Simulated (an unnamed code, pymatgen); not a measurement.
## What cell gives these lines?

A single-phase powder gives the lines below with Mo Kα (mean) X-rays, λ = 0.71073 Å. Its formula is Ba2CaS3.

Calculated pattern (pymatgen): kinematic powder X-ray diffraction, neutral independent atoms without anomalous dispersion, Lorentz-polarisation factor of an unpolarised beam without monochromator, no thermal factor. In this Laue class inequivalent planes fall at the same angle; a line is named by one strong member, which may differ between radiations. Listed are lines of intensity 0.1 or more between 1° and 30°.

| 2θ (°) | I |
| --- | --- |
| 3.785 | 11.8 |
| 7.574 | 7.1 |
| 10.771 | 7.5 |
| 11.371 | 11.6 |
| 11.421 | 45.3 |
| 13.180 | 100.0 |
| 15.181 | 0.3 |
| 15.687 | 10.1 |
| 18.651 | 38.0 |
| 18.712 | 38.4 |
| 19.008 | 3.2 |
| 19.098 | 2.0 |
| 20.212 | 4.2 |
| 21.639 | 1.3 |
| 21.897 | 6.8 |
| 21.949 | 13.5 |
| 21.976 | 8.8 |
| 22.856 | 5.7 |
| 22.957 | 21.4 |
| 24.182 | 0.5 |
| 24.509 | 3.0 |
| 25.329 | 1.6 |
| 26.539 | 13.7 |
| 26.731 | 0.1 |
| 26.796 | 7.3 |
| 28.757 | 1.2 |
| 28.895 | 7.1 |
| 28.955 | 3.0 |
| 29.016 | 8.0 |
| 29.701 | 15.5 |
| 29.779 | 19.7 |

Find the lattice, the cell and the symmetry.

The lines index on hexagonal axes, where 1/d² = 4(h² + hk + k²)/(3a²) + l²/c². Least squares over the listed lines gives 4/(3a²) = 0.069759 and 1/c² = 0.008635 Å⁻².

```
2θ (°)  1/d² obs  hkl  1/d² calc
 3.785   0.00864  001    0.00864
 7.574   0.03454  002    0.03454
10.771   0.06976  100    0.06976
11.371   0.07772  003    0.07772
11.421   0.07840  101    0.07839
13.180   0.10429  012    0.10430
15.181   0.13817  004    0.13817
15.687   0.14747  103    0.14748
18.651   0.20793  104    0.20793
18.712   0.20928  110    0.20928
19.008   0.21589  005    0.21589
19.098   0.21792  111    0.21791
20.212   0.24381  112    0.24382
21.639   0.27903  200    0.27903
21.897   0.28564  015    0.28564
21.949   0.28698  113    0.28699
21.976   0.28768  021    0.28767
22.856   0.31087  006    0.31088
22.957   0.31359  202    0.31358
24.182   0.34743  114    0.34744
24.509   0.35675  023    0.35675
25.329   0.38062  106    0.38063
26.539   0.41719  024    0.41720
26.731   0.42314  007    0.42314
26.796   0.42516  115    0.42516
28.757   0.48831  210    0.48831
28.895   0.49291  107    0.49289
28.955   0.49491  205    0.49492
29.016   0.49696  211    0.49695
29.701   0.52016  116    0.52015
29.779   0.52284  122    0.52285
```

Cell: a = 4.3719 Å, c = 10.7611 Å; volume 178.1 Å³.

In the true structure no condition holds for general hkl: the lattice is primitive. The space group sets no further condition on zones or rows. Absences alone leave P3, P-3, P312, P321, P3m1, P31m, P-31m, P-3m1, P6, P-6, P6/m, P622, P6mm, P-6m2, P-62m and P6/mmm; intensities must choose among them.

In the model, 1 formula unit of Ba2CaS3 fills the cell, 29.7 Å³ a site, density 3.83 g/cm³.

Structure used (Ba2CaS3, P-3m1 (no. 164)):

```
site  atom    x    y       z
  2d    Ba  2/3  1/3  0.3220
  1a    Ca    0    0       0
  1b     S    0    0     1/2
  2d     S  2/3  1/3  0.8558
```

A made-up structure: cell and coordinates come from a PBE relaxation of a made-up starting structure.

What the underlying runs cost (Ba2CaS3), all on 4 threads of Arm Neoverse V2, shared host:

| program | run | level | atoms | k-mesh | cutoff | wall time |
| --- | --- | --- | --- | --- | --- | --- |
| pymatgen | X-ray powder pattern | – | – | – | – | 1.2 s |
| unnamed code | cell relaxation | PBE | 6 | 8×8×3 | 420 eV | 8.1 s |

[Logs are printed without paths, hosts, clocks, repeated set-up lines and the standing remarks that a program may print on its own settings, such as how far it seeks lower states.]

[A formula made up here can match a known compound.]
